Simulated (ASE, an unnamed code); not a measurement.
# A ladder of settings on Cu/Rh superlattice along [001] (64 atoms)

Aim: see how far forces, energy and pressure of Cu/Rh superlattice along [001] (64 atoms) move when the settings change, and what each change costs. A setting counts as converged where the r.m.s. difference of forces stays under 1 % of the r.m.s. force.

Program: the unnamed code. Level of theory: Kohn-Sham DFT, PBE, PAW (set soft_2), plane waves. Results are calculated unless marked as measured.

## (1) The structure

The cell holds 64 atoms: 32 Cu and 32 Rh. Cell: a = 10.757 Å, b = 10.757 Å, c = 7.293 Å, α = 90.0°, β = 90.0°, γ = 90.0°. It derives from Cu and Rh. Fcc lattice with in-plane constant 3.803 Å; 1 period of Cu and 1 of Rh along [001], 4 x 4 in-plane cells; the two parts stretched along z by 0.9177 and 1.0; not relaxed, displaced by a Gaussian of 0.02 Å. Regions: Cu, 32 atoms (32 Cu); Rh, 32 atoms (32 Rh).

Before any run, some limits are plain. The host structure and its lattice constant were typed by rule, without a check against the phase diagram.

## (2) Plane-wave single point

The first run fixes the reference, at a cutoff of 420 eV.

File input.yaml:

```yaml
crystal:
  lattice:
    - [10.75651, 0.0, 0.0]
    - [0.0, 10.75651, 0.0]
    - [0.0, 0.0, 7.29301]
  atoms:
    - { symbol: Cu, position: [0.00075, 0.99828, 0.99511] }
    - { symbol: Cu, position: [0.25234, 0.00293, 0.00064] }
    - { symbol: Cu, position: [0.50041, 0.99985, 0.00098] }
    - { symbol: Cu, position: [0.74762, 0.00245, 0.99481] }
    - { symbol: Cu, position: [0.00348, 0.24823, 0.99962] }
    - { symbol: Cu, position: [0.25239, 0.24611, 0.99514] }
    - { symbol: Cu, position: [0.49843, 0.24792, 0.00393] }
    - { symbol: Cu, position: [0.7497, 0.25008, 0.99664] }
    - { symbol: Cu, position: [0.12368, 0.12346, 0.2405] }
    - { symbol: Cu, position: [0.37444, 0.12371, 0.24234] }
    - { symbol: Cu, position: [0.62189, 0.12609, 0.2418] }
    - { symbol: Cu, position: [0.876, 0.12824, 0.24207] }
    - { symbol: Rh, position: [0.99945, 0.99656, 0.47563] }
    - { symbol: Rh, position: [0.25063, 0.00181, 0.47619] }
    - { symbol: Rh, position: [0.50254, 0.00147, 0.48196] }
    - { symbol: Rh, position: [0.75028, 0.00084, 0.47606] }
    - { symbol: Cu, position: [0.00215, 0.50093, 0.99869] }
    - { symbol: Cu, position: [0.25048, 0.49832, 0.0013] }
    - { symbol: Cu, position: [0.49696, 0.49883, 0.00194] }
    - { symbol: Cu, position: [0.74996, 0.50054, 0.00284] }
    - { symbol: Cu, position: [0.12728, 0.37438, 0.23209] }
    - { symbol: Cu, position: [0.3755, 0.37761, 0.24078] }
    - { symbol: Cu, position: [0.62503, 0.37411, 0.24205] }
    - { symbol: Cu, position: [0.87499, 0.37407, 0.24048] }
    - { symbol: Rh, position: [0.9998, 0.24945, 0.47886] }
    - { symbol: Rh, position: [0.24747, 0.24971, 0.48397] }
    - { symbol: Rh, position: [0.50118, 0.25286, 0.47733] }
    - { symbol: Rh, position: [0.75058, 0.24845, 0.47698] }
    - { symbol: Rh, position: [0.12617, 0.12644, 0.7451] }
    - { symbol: Rh, position: [0.37336, 0.12534, 0.73603] }
    - { symbol: Rh, position: [0.62387, 0.12362, 0.7398] }
    - { symbol: Rh, position: [0.87553, 0.12425, 0.73897] }
    - { symbol: Cu, position: [0.00264, 0.74985, 0.99987] }
    - { symbol: Cu, position: [0.25038, 0.75181, 0.99707] }
    - { symbol: Cu, position: [0.50029, 0.74818, 0.0059] }
    - { symbol: Cu, position: [0.75004, 0.7505, 0.00363] }
    - { symbol: Cu, position: [0.12639, 0.62661, 0.23896] }
    - { symbol: Cu, position: [0.37276, 0.6257, 0.23871] }
    - { symbol: Cu, position: [0.62637, 0.62647, 0.24402] }
    - { symbol: Cu, position: [0.87429, 0.62256, 0.24412] }
    - { symbol: Rh, position: [0.00274, 0.49861, 0.47786] }
    - { symbol: Rh, position: [0.24849, 0.50064, 0.48353] }
    - { symbol: Rh, position: [0.5002, 0.49964, 0.4788] }
    - { symbol: Rh, position: [0.75126, 0.49823, 0.47982] }
    - { symbol: Rh, position: [0.12497, 0.37598, 0.73544] }
    - { symbol: Rh, position: [0.37282, 0.37658, 0.74375] }
    - { symbol: Rh, position: [0.62409, 0.37445, 0.73781] }
    - { symbol: Rh, position: [0.8756, 0.37623, 0.73954] }
    - { symbol: Cu, position: [0.12337, 0.87688, 0.23765] }
    - { symbol: Cu, position: [0.37536, 0.87506, 0.2347] }
    - { symbol: Cu, position: [0.62396, 0.87517, 0.24091] }
    - { symbol: Cu, position: [0.87362, 0.86948, 0.23999] }
    - { symbol: Rh, position: [0.99935, 0.75189, 0.47835] }
    - { symbol: Rh, position: [0.24877, 0.74837, 0.48441] }
    - { symbol: Rh, position: [0.50089, 0.74956, 0.47346] }
    - { symbol: Rh, position: [0.74622, 0.74843, 0.4799] }
    - { symbol: Rh, position: [0.12861, 0.62667, 0.7396] }
    - { symbol: Rh, position: [0.37629, 0.62494, 0.73646] }
    - { symbol: Rh, position: [0.62509, 0.62104, 0.7387] }
    - { symbol: Rh, position: [0.87352, 0.62459, 0.73886] }
    - { symbol: Rh, position: [0.124, 0.87395, 0.73855] }
    - { symbol: Rh, position: [0.37743, 0.87337, 0.73927] }
    - { symbol: Rh, position: [0.62404, 0.87712, 0.7364] }
    - { symbol: Rh, position: [0.87604, 0.87389, 0.732] }
kpoints:
  mp_grid: { grid: [2, 2, 3] }
hamiltonian:
  xc: pbe
scf:
  occupations: { method: fermi_dirac, width: 0.1 }
output:
  forces: true
  stress: true
  populations: true
  dos:
    method: { smearing: { sigma: 0.08 } }
    de: 0.1
    projected:
      site_lists:
        Cu: [0, 1, 2, 3, 4, 5, 6, 7, 8, 9, 10, 11, 16, 17, 18, 19, 20, 21, 22, 23, 32, 33, 34, 35, 36, 37, 38, 39, 48, 49, 50, 51]
        Rh: [12, 13, 14, 15, 24, 25, 26, 27, 28, 29, 30, 31, 40, 41, 42, 43, 44, 45, 46, 47, 52, 53, 54, 55, 56, 57, 58, 59, 60, 61, 62, 63]
  eigenvalues: true
  write_density: true
  write_potential: true
  volumetric_format: npy
```

The run is started by

```console
$ dft run input.yaml --threads 4 --pin off --max-ram 8192MiB --backend cpu --events-out ev --progress --plain --runs-dir out
```

Numbers of over 12 decimals in the logs are rounded to 6 here.

The program printed:

```text
Engine: dft, aarch64-unknown-linux-gnu
Pseudopotentials: kind: paw
Pseudopotential: Cu, paw, valence charge 19, recommended cutoff 420 eV (normal), Cu.paw
Pseudopotential: Rh, paw, valence charge 17, recommended cutoff 420 eV (normal), Rh.paw
[... 5 lines on functional and potentials left out ...]
Crystal: 64 atoms, lattice volume = 843.820 Å³
Basis set: ecut = 420 eV, 16421 PW (Γ), exchange–correlation on 144×144×100 points (8 copies of the dense FFT grid, shifted against one another)
Bands: 692, of which v1, the nominal top of the filled ones, is band 576 counted from 1 (575 counted from 0)
Symmetry: 1 space group operations
Space group: P1 (ITA 1), of the structure as read, at distance tolerance 9.4e-5 Å
k-points: 8 of 12 (time reversal used)
[... 5 lines on functional and potentials left out ...]
Initial density: superposition of atomic densities (neutral atoms: chi_scale 0, normalization atom), corrected by the library's trained network
Initial wavefunctions: pseudopotential atomic-orbital guess
Functional: x = pbe(κ = 0.804, μ = 0.219515), c = pbe(β = 0.066725)
SCF iter   1: F=—  HF=-416895.506267 eV  |F-HF|=—  |Δ(HF+E_count)|=         —  Δρ=1.81e-2  dr2=6.22e0  ethr=1.77e-3  ⟨swp⟩=4.6  Hψ=16200  notcnv=0  defer=369
preconditioner: auto → Kerker (q_TF=auto, 2.874 Å⁻¹)  [metal: Δε(μ)=0.004 eV  Ē_g=8.006 eV  σ=0.100 eV  W_gap=0.01  n_scr=322 (ndim 8)  ℏωp=32.3 eV  f_vac=0.000  D(μ)=65.50/eV (n_scr^D=760)]
SCF iter   2: F=—  HF=-416895.241291 eV  |F-HF|=—  |Δ(HF+E_count)|=   2.65e-1  Δρ=6.50e-3  dr2=1.70e0  ethr=5.40e-4  ⟨swp⟩=1.8  Hψ=6444  notcnv=0  defer=489
SCF iter   3: F=—  HF=-416895.118168 eV  |F-HF|=—  |Δ(HF+E_count)|=   1.23e-1  Δρ=3.59e-3  dr2=3.88e-1  ethr=1.47e-4  ⟨swp⟩=1.0  Hψ=5012  notcnv=0  defer=489
SCF iter   4: F=—  HF=-416895.092412 eV  |F-HF|=—  |Δ(HF+E_count)|=   2.58e-2  Δρ=1.45e-3  dr2=3.12e-2  ethr=3.37e-5  ⟨swp⟩=1.1  Hψ=5032  notcnv=0  defer=489
SCF iter   5: F=—  HF=-416895.088039 eV  |F-HF|=—  |Δ(HF+E_count)|=   4.37e-3  Δρ=5.16e-4  dr2=6.49e-3  ethr=2.71e-6  ⟨swp⟩=2.0  Hψ=7508  notcnv=0  defer=489
SCF iter   6: F=—  HF=-416895.087425 eV  |F-HF|=—  |Δ(HF+E_count)|=   6.14e-4  Δρ=1.57e-4  dr2=1.81e-4  ethr=5.64e-7  ⟨swp⟩=2.0  Hψ=6227  notcnv=0  defer=489
SCF iter   7: F=—  HF=-416895.087417 eV  |F-HF|=—  |Δ(HF+E_count)|=   7.46e-6  Δρ=1.19e-4  dr2=1.30e-4  ethr=1.57e-8  ⟨swp⟩=2.0  Hψ=9485  notcnv=0  defer=489
SCF iter   8: F=—  HF=-416895.087425 eV  |F-HF|=—  |Δ(HF+E_count)|=   8.01e-6  Δρ=5.43e-5  dr2=3.01e-5  ethr=1.13e-8  ⟨swp⟩=2.0  Hψ=9072  notcnv=0  defer=489
SCF iter   9: F=—  HF=-416895.085416 eV  |F-HF|=—  |Δ(HF+E_count)|=   2.01e-3  Δρ=8.10e-6  dr2=7.06e-7  ethr=2.61e-9  ⟨swp⟩=2.0  Hψ=6865  notcnv=0  defer=489
SCF iter  10: F=-416895.085416 eV  HF=-416895.085416 eV  |F-HF|=3.66e-8  |Δ(HF+E_count)|=   1.49e-7  Δρ=2.51e-6  dr2=6.22e-8  ethr=8.68e-12  ⟨swp⟩=11.8  Hψ=36848  notcnv=0
SCF 1 converged in 10 iterations: F = -416895.085416 eV  dr2 = 6.22e-8
  greatest PAW one-centre occupation: 1.000 electrons in one spin orbital (limit 2), on the Cu atom at site 35 (counted from 0), in its partial waves of l = 0
SCF converged after 10 iterations
Free energy (F): -416895.085416 eV
Harris-Foulkes:  -416895.085416 eV  (|F-HF|=3.66e-8)
Internal energy: -416892.749029 eV  (E = F + TS)
E sigma→0 (E₀):  -416893.917222 eV
Entropy (-TS):   -2.336388 eV (-36.506 meV/atom)
Fermi energy:    18.852992 eV
--- Per-component energies (eV) ---
  E_band       = -14549.444562
  E_kinetic    = 27927.792572
  E_local      = -187641.584245  (includes V_loc(G=0)·N_el)
  E_nonlocal   = 23844.663270
  E_hartree    = 78532.603609
  E_xc         = -9953.872910
  E_vxc        = -12595.022903  (∫ρ·V_xc dr)
  E_paw        = -168003.943434  (= ΣΔE_a)
  E_vpaw       = -23150.545292  (= ΣTr[D̂ρ^β])
  E_aug_tail   = 0.035782  (compensation charges beyond the density's cutoff)
  E_ewald      = -181598.443673
  E_smearing   = -2.336388  (= −TS)
  E_closure    = -0.000000  (closes the sum)
  Σ components = -416895.085416   (vs F -416895.085416, Δ=0.00e0)
--- Forces (eV/Å), atoms counted from 1 ---
  atom   1  Cu    -0.16462706     0.02904433     0.21835751
  atom   2  Cu    -0.08117645    -0.21418571    -0.07474988
  atom   3  Cu    -0.03247519     0.02047741    -0.06916869
  atom   4  Cu     0.17125525    -0.15625829     0.28591101
  atom   5  Cu    -0.20277397     0.10367977    -0.00438439
  atom   6  Cu    -0.05309779     0.22291484     0.31910707
  atom   7  Cu     0.05237109     0.09669118    -0.17506484
  atom   8  Cu     0.01585840     0.01444123     0.12079927
  atom   9  Cu     0.07196252     0.12475914    -0.86166720
  atom  10  Cu     0.04824071     0.18635703    -0.76156463
  atom  11  Cu     0.20292723    -0.06202006    -0.99191667
  atom  12  Cu    -0.02970508    -0.28938242    -1.12021775
  atom  13  Rh     0.07152558     0.46956989     1.09894066
  atom  14  Rh    -0.03226541    -0.39728973     1.14591499
[...]
atom  63  Rh     0.15837817    -0.45215676     0.09606340
  atom  64  Rh    -0.25940435     0.04930905     0.32223831
  max |Σ_I F_I| component: 3.76e-4 eV/Å
--- Stress (GPa, compression-positive) ---
        1.075348       0.013556      -0.052733
        0.013556       1.079961      -0.001678
       -0.052733      -0.001678      -0.682503
  P = ⅓ Tr σ = 0.4909 GPa (4.909 kbar)
--- Band table (eV; the first three rows and the last of 8) ---
  k-point 0: bands = ["-93.5203", "-93.5081", "-93.5049", "-93.5018", [... 676 levels ...], "29.7956", "29.8421", "29.8620", "30.0318", "30.0478", "30.0709", "30.0946", "30.1388", "30.1443", "30.1515", "30.1808", "30.4267"]
[...]
--- Löwdin populations: 64 sites ---
  site symbol       q [e]
     0     Cu     18.7016
     1     Cu     18.7044
     2     Cu     18.7074
[...]
63     Rh     17.0228
  spilling = 0.007156 (of n_electrons = 1152.000000)
```

Run time: 8.4 min. Hardware: 4 threads of Arm Neoverse V2, shared host; peak memory 4.6 GiB; 32 min of CPU time.

In the SCF lines HF is the Harris–Foulkes energy and dr2 the Hartree energy of the density residual, in eV; the loop may stop once dr2 is under the threshold and the program's other checks hold. Hψ counts applications of the Hamiltonian.

The program notes that it cut back its work space to fit the memory limit.

Numbers from this run:

```yaml
free_energy: -416895.0854 eV
free_energy_per_atom: -6513.9857 eV/atom
scf_cycles: 10
pressure: 0.4909 GPa
r_m_s_force_component: 0.4057 eV/Å
longest_force: 1.336 eV/Å
fermi_energy: 18.85 eV
levels_partly_filled_by_over_2_per_cent: 226
spilling_of_the_projection: 0.007156
```

The r.m.s. force component of 0.41 eV/Å and the pressure of 0.49 GPa set the scale for the differences below.

## (3) Γ point alone

Dropping to Γ tests how far the cell itself samples the zone.

input.yaml, the sections that differ from step 2:

```yaml
kpoints:
  mp_grid: { grid: [1, 1, 1] }
output:
  forces: true
  stress: true
  populations: intrinsic
  dos:
    method: { smearing: { sigma: 0.1 } }
    de: 0.1
    projected:
      site_lists:
        Cu: [0, 1, 2, 3, 4, 5, 6, 7, 8, 9, 10, 11, 16, 17, 18, 19, 20, 21, 22, 23, 32, 33, 34, 35, 36, 37, 38, 39, 48, 49, 50, 51]
        Rh: [12, 13, 14, 15, 24, 25, 26, 27, 28, 29, 30, 31, 40, 41, 42, 43, 44, 45, 46, 47, 52, 53, 54, 55, 56, 57, 58, 59, 60, 61, 62, 63]
  eigenvalues: true
# crystal, hamiltonian, scf: as in step 2
```

The program printed:

```text
[...]
Crystal: 64 atoms, lattice volume = 843.820 Å³
Basis set: ecut = 420 eV, 16421 PW (Γ), exchange–correlation on 144×144×100 points (8 copies of the dense FFT grid, shifted against one another)
Bands: 692, of which v1, the nominal top of the filled ones, is band 576 counted from 1 (575 counted from 0)
Symmetry: 1 space group operations
[...]
k-points: 1
[...]
SCF iter   1: F=—  HF=-416893.432781 eV  |F-HF|=—  |Δ(HF+E_count)|=         —  Δρ=2.50e-2  dr2=1.11e1  ethr=1.77e-3  ⟨swp⟩=5.0  Hψ=2016  notcnv=0  defer=51
[...]
SCF iter  11: F=-416892.742890 eV  HF=-416892.742890 eV  |F-HF|=4.90e-8  |Δ(HF+E_count)|=   4.48e-9  Δρ=2.31e-6  dr2=3.69e-8  ethr=8.68e-12  ⟨swp⟩=9.0  Hψ=2577  notcnv=0
SCF 1 converged in 11 iterations: F = -416892.742890 eV  dr2 = 3.69e-8
[...]
SCF converged after 11 iterations
Free energy (F): -416892.742890 eV
[...]
Internal energy: -416889.637905 eV  (E = F + TS)
E sigma→0 (E₀):  -416891.190397 eV
Entropy (-TS):   -3.104984 eV (-48.515 meV/atom)
Fermi energy:    18.823480 eV
[...]
--- Forces (eV/Å), atoms counted from 1 ---
  atom   1  Cu    -0.17804820     0.01693429     0.14563830
  atom   2  Cu    -0.07810864    -0.18307238    -0.14382872
  atom   3  Cu    -0.04190462     0.02506864    -0.12012770
  atom   4  Cu     0.16047213    -0.12643679     0.18534615
  atom   5  Cu    -0.17533330     0.10096923    -0.05313118
  atom   6  Cu    -0.03145982     0.19545287     0.20699575
  atom   7  Cu     0.05517028     0.05877287    -0.21344836
  atom   8  Cu     0.01483774     0.01832017     0.02278436
  atom   9  Cu     0.06424238     0.12106495    -0.70832606
  atom  10  Cu     0.05392783     0.17445647    -0.60479240
  atom  11  Cu     0.18311957    -0.06328134    -0.83500592
  atom  12  Cu    -0.03302493    -0.27396219    -0.96061957
  atom  13  Rh     0.07068874     0.49324529     0.91680867
  atom  14  Rh    -0.01407053    -0.39955237     0.98063101
[...]
atom  63  Rh     0.17338460    -0.48543055     0.19394815
  atom  64  Rh    -0.25125937     0.07878069     0.45745879
  max |Σ_I F_I| component: 1.06e-5 eV/Å
--- Stress (GPa, compression-positive) ---
       -0.215152       0.014484      -0.041759
        0.014484      -0.232342      -0.015624
       -0.041759      -0.015624       4.455984
  P = ⅓ Tr σ = 1.3362 GPa (13.362 kbar)
--- Band table (eV) ---
[...]
--- intrinsic populations: 64 sites ---
  site symbol       q [e]
     0     Cu     18.7444
     1     Cu     18.7494
     2     Cu     18.7541
[...]
63     Rh     17.2421
  spilling = 0.000000 (of n_electrons = 1152.000000)
```

Wall time 32 s (4 threads); peak memory 1.7 GiB.

Forces differ from the reference by 74 meV/Å r.m.s., 18 % of their size, far over a tolerance of 1 %; the energy by +37 meV/atom and the pressure by +0.85 GPa. The setting is coarser than the default on purpose.

## (4) Functional RPBE

This functional strengthens the gradient correction of exchange, which tends to weaken binding against PBE.

This step: Kohn-Sham DFT, RPBE, PAW (set soft_2), plane waves (unnamed code).

Changes to input.yaml since step 3:

```diff
@@ -8,5 +8,5 @@
 kpoints:
-  mp_grid: { grid: [1, 1, 1] }
+  mp_grid: { grid: [2, 2, 3] }
 hamiltonian:
-  xc: pbe
+  xc: rpbe
 scf:
@@ -16,3 +16,3 @@
   stress: true
-  populations: intrinsic
+  populations: true
   dos:
```

The program printed:

```text
[...]
Crystal: 64 atoms, lattice volume = 843.820 Å³
Basis set: ecut = 420 eV, 16421 PW (Γ), exchange–correlation on 144×144×100 points (8 copies of the dense FFT grid, shifted against one another)
Bands: 692, of which v1, the nominal top of the filled ones, is band 576 counted from 1 (575 counted from 0)
Symmetry: 1 space group operations
[...]
k-points: 8 of 12 (time reversal used)
[...]
SCF iter   1: F=—  HF=-417301.140971 eV  |F-HF|=—  |Δ(HF+E_count)|=         —  Δρ=2.02e-2  dr2=4.98e0  ethr=1.77e-3  ⟨swp⟩=4.6  Hψ=16197  notcnv=0  defer=362
[...]
SCF iter   9: F=—  HF=-417300.778265 eV  |F-HF|=—  |Δ(HF+E_count)|=   7.01e-7  Δρ=8.27e-6  dr2=6.73e-7  ethr=1.02e-9  ⟨swp⟩=2.0  Hψ=6888  notcnv=0  defer=524
SCF iter  10: F=-417300.778266 eV  HF=-417300.778266 eV  |F-HF|=3.56e-8  |Δ(HF+E_count)|=   1.26e-7  Δρ=2.60e-6  dr2=5.48e-8  ethr=8.68e-12  ⟨swp⟩=7.9  Hψ=19484  notcnv=0
SCF 1 converged in 10 iterations: F = -417300.778266 eV  dr2 = 5.48e-8
[...]
SCF converged after 10 iterations
Free energy (F): -417300.778266 eV
[...]
Internal energy: -417298.437448 eV  (E = F + TS)
E sigma→0 (E₀):  -417299.607857 eV
Entropy (-TS):   -2.340818 eV (-36.575 meV/atom)
Fermi energy:    18.968492 eV
[...]
Σ components = -417300.778266   (vs F -417300.778266, Δ=0.00e0)
--- Forces (eV/Å), atoms counted from 1 ---
  atom   1  Cu    -0.17625311     0.02980596     0.22986306
  atom   2  Cu    -0.08678943    -0.22642694    -0.08057761
  atom   3  Cu    -0.03449306     0.02040638    -0.07457720
  atom   4  Cu     0.18414982    -0.16570303     0.30296799
[...]
atom  64  Rh    -0.26815887     0.04879217     0.36372081
  max |Σ_I F_I| component: 3.37e-4 eV/Å
--- Stress (GPa, compression-positive) ---
        5.710095       0.013852      -0.051558
        0.013852       5.714774      -0.001688
       -0.051558      -0.001688       4.039879
  P = ⅓ Tr σ = 5.1549 GPa (51.549 kbar)
--- Band table (eV; the first three rows and the last of 8) ---
[...]
--- Löwdin populations: 64 sites ---
  site symbol       q [e]
     0     Cu     18.6983
     1     Cu     18.7012
     2     Cu     18.7042
[...]
63     Rh     17.0276
  spilling = 0.007106 (of n_electrons = 1152.000000)
```

Run time: 7.8 min. Hardware: 4 threads; peak memory 4.6 GiB.

Forces differ from the reference by 14 meV/Å r.m.s., 3.4 % of their size; the pressure by +4.7 GPa.

(Continued in part 2 of 2.)

[Logs are printed without paths, hosts, clocks, repeated set-up lines and the standing remarks that a program may print on its own settings, such as how far it seeks lower states.]

[Hosts, paths, dates, database ids (printed as entryN), source tags and the programs' standing remarks are cut or masked in the printed files.]
